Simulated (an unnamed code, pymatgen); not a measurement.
# Indexing a powder pattern

Radiation: Cu Kα1 X-rays, λ = 1.54056 Å. One phase. It contains Pb and Ag.

Calculated pattern (pymatgen): kinematic powder X-ray diffraction, neutral independent atoms without anomalous dispersion, Lorentz-polarisation factor of an unpolarised beam without monochromator, no thermal factor. Listed are lines of intensity 0.5 or more between 5° and 85°, the first 20.

| 2θ (°) | d (Å) | I |
| --- | --- | --- |
| 26.732 | 3.3321 | 10.2 |
| 27.299 | 3.2641 | 12.3 |
| 33.365 | 2.6833 | 100.0 |
| 37.758 | 2.3806 | 40.5 |
| 40.578 | 2.2214 | 10.0 |
| 43.255 | 2.0899 | 5.2 |
| 46.864 | 1.9370 | 9.7 |
| 54.464 | 1.6833 | 14.1 |
| 55.076 | 1.6661 | 2.4 |
| 55.390 | 1.6574 | 8.9 |
| 56.624 | 1.6241 | 15.1 |
| 61.684 | 1.5025 | 4.5 |
| 61.977 | 1.4961 | 2.9 |
| 65.393 | 1.4259 | 29.0 |
| 68.710 | 1.3650 | 4.9 |
| 69.253 | 1.3556 | 3.8 |
| 70.078 | 1.3416 | 8.1 |
| 70.609 | 1.3328 | 1.1 |
| 71.970 | 1.3109 | 2.2 |
| 80.653 | 1.1903 | 4.7 |

Q: What are the crystal system, the lattice parameters and the possible space groups?

The lines index on tetragonal axes, where 1/d² = (h² + k²)/a² + l²/c². Least squares over the listed lines gives 1/a² = 0.088229 and 1/c² = 0.005629 Å⁻².

| 2θ (°) | 1/d² obs | hkl | 1/d² calc |
| --- | --- | --- | --- |
| 26.732 | 0.09007 | 004 | 0.09007 |
| 27.299 | 0.09386 | 101 | 0.09386 |
| 33.365 | 0.13889 | 103 | 0.13889 |
| 37.758 | 0.17646 | 110 | 0.17646 |
| 40.578 | 0.20265 | 006 | 0.20265 |
| 43.255 | 0.22895 | 105 | 0.22896 |
| 46.864 | 0.26652 | 114 | 0.26652 |
| 54.464 | 0.35291 | 200 | 0.35291 |
| 55.076 | 0.36026 | 008 | 0.36026 |
| 55.390 | 0.36406 | 107 | 0.36405 |
| 56.624 | 0.37910 | 116 | 0.37911 |
| 61.684 | 0.44298 | 204 | 0.44298 |
| 61.977 | 0.44678 | 211 | 0.44677 |
| 65.393 | 0.49181 | 213 | 0.49181 |
| 68.710 | 0.53672 | 118 | 0.53672 |
| 69.253 | 0.54418 | 109 | 0.54419 |
| 70.078 | 0.55556 | 206 | 0.55556 |
| 70.609 | 0.56291 | 0 0 10 | 0.56291 |
| 71.970 | 0.58187 | 215 | 0.58187 |
| 80.653 | 0.70583 | 220 | 0.70583 |

Cell: a = 3.3666 Å, c = 13.3285 Å; volume 151.1 Å³.

All indices obey h+k+l=2n, so the lattice is body-centred (I). The space group sets no further condition on zones or rows. Absences alone leave I4, I-4, I4/m, I422, I4mm, I-4m2, I-42m and I4/mmm; intensities must choose among them.

The lines alone don't give the cell's content. In the model, 2 formula units of AgPb2 fill the cell, 25.2 Å³ a site, density 11.48 g/cm³.

The pattern was computed from this structure, AgPb2, I4/mmm (no. 139):

| site | atom | x | y | z |
| --- | --- | --- | --- | --- |
| 4e | Pb | 1/2 | 1/2 | 0.1462 |
| 2a | Ag | 0 | 0 | 0 |

A made-up structure: cell and coordinates come from a PBEsol relaxation of a made-up starting structure.

Wall times of the underlying runs (AgPb2), all on 4 threads of Arm Neoverse V1, shared host:

| program | run | level | atoms | k-mesh | cutoff | wall time |
| --- | --- | --- | --- | --- | --- | --- |
| pymatgen | X-ray powder pattern | – | – | – | – | 1.6 s |
| unnamed code | cell relaxation | PBEsol | 3 | 11×11×11 | 420 eV | 25 s |

[A formula made up here can match a known compound.]
